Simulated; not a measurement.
```
Simulated STM of Cr monolayer on W(100), started ferromagnetic
1.0
     4.46891    0.00000    0.00000
     0.00000    4.46891    0.00000
     0.00000    0.00000   24.76541
W Cr
10 2
Direct
  0.00000 0.50000 0.34322
  0.50000 0.00000 0.34322
  0.00000 0.00000 0.40702
  0.50000 0.50000 0.40702
  0.00000 0.50000 0.47168
  0.50000 0.00000 0.47168
  0.00000 0.00000 0.53594
  0.50000 0.50000 0.53594
  0.00000 0.50000 0.60125
  0.50000 0.00000 0.60125
  0.00000 0.00000 0.65571
  0.50000 0.50000 0.65571
# method: plane-wave DFT, PBE, built-in PAW; Tersoff-Hamann images (and 1 further level or step)
# program: unnamed code
# settings of one run: cutoff 420 eV, 14×14×1 k-mesh, Fermi-Dirac occupations, smearing width 0.05 eV, collinear spin, surface Cr monolayer on W(100), started ferromagnetic, biases (-0.3, -1, -2, 0.3, 1, 2) V, heights (3, 4.5) Å, PAW set soft 2, starting moments 0 0 0 0 0 0 0 0 0 0 3 3 μB
# cost: 4 runs, 10 min in all on 4 threads of AMD EPYC 7B13 (Zen 3), shared host (the runs of this entry)
# notes: The run is spin-polarised, with a total moment of 4.16 μB a cell (absolute 7.18). The program’s warnings: xc potential rough in thin density. The in-plane cell was held at the value typed in, not relaxed. Spin-orbit coupling is left out, which matters for the bands of elements this heavy.
# work function: 3.93 eV
# filled states, sample bias -0.3 V, setpoint the mean density at 3 Å: corrugation 0.19 Å, highest over Cr
# filled states, sample bias -0.3 V, setpoint the mean density at 4.5 Å: corrugation 0.043 Å, highest over Cr
# filled states, sample bias -1 V, setpoint the mean density at 3 Å: corrugation 0.074 Å, highest over Cr
# filled states, sample bias -1 V, setpoint the mean density at 4.5 Å: corrugation 0.012 Å, highest over Cr
# filled states, sample bias -2 V, setpoint the mean density at 3 Å: corrugation 0.050 Å, highest over Cr
# filled states, sample bias -2 V, setpoint the mean density at 4.5 Å: corrugation 0.0051 Å, too flat to name a site
# empty states, sample bias +0.3 V, setpoint the mean density at 3 Å: corrugation 0.28 Å, highest over Cr
# empty states, sample bias +0.3 V, setpoint the mean density at 4.5 Å: corrugation 0.097 Å, highest over Cr
# empty states, sample bias +1 V, setpoint the mean density at 3 Å: corrugation 0.21 Å, highest over Cr
# empty states, sample bias +1 V, setpoint the mean density at 4.5 Å: corrugation 0.047 Å, highest over Cr
# empty states, sample bias +2 V, setpoint the mean density at 3 Å: corrugation 0.24 Å, highest over Cr
# empty states, sample bias +2 V, setpoint the mean density at 4.5 Å: corrugation 0.057 Å, highest over Cr
```

[Logs are printed without paths, hosts, clocks, repeated set-up lines and the standing remarks that a program may print on its own settings, such as how far it seeks lower states.]

[Hosts, paths, dates, database ids (printed as entryN), source tags and the programs' standing remarks are cut or masked in the printed files.]
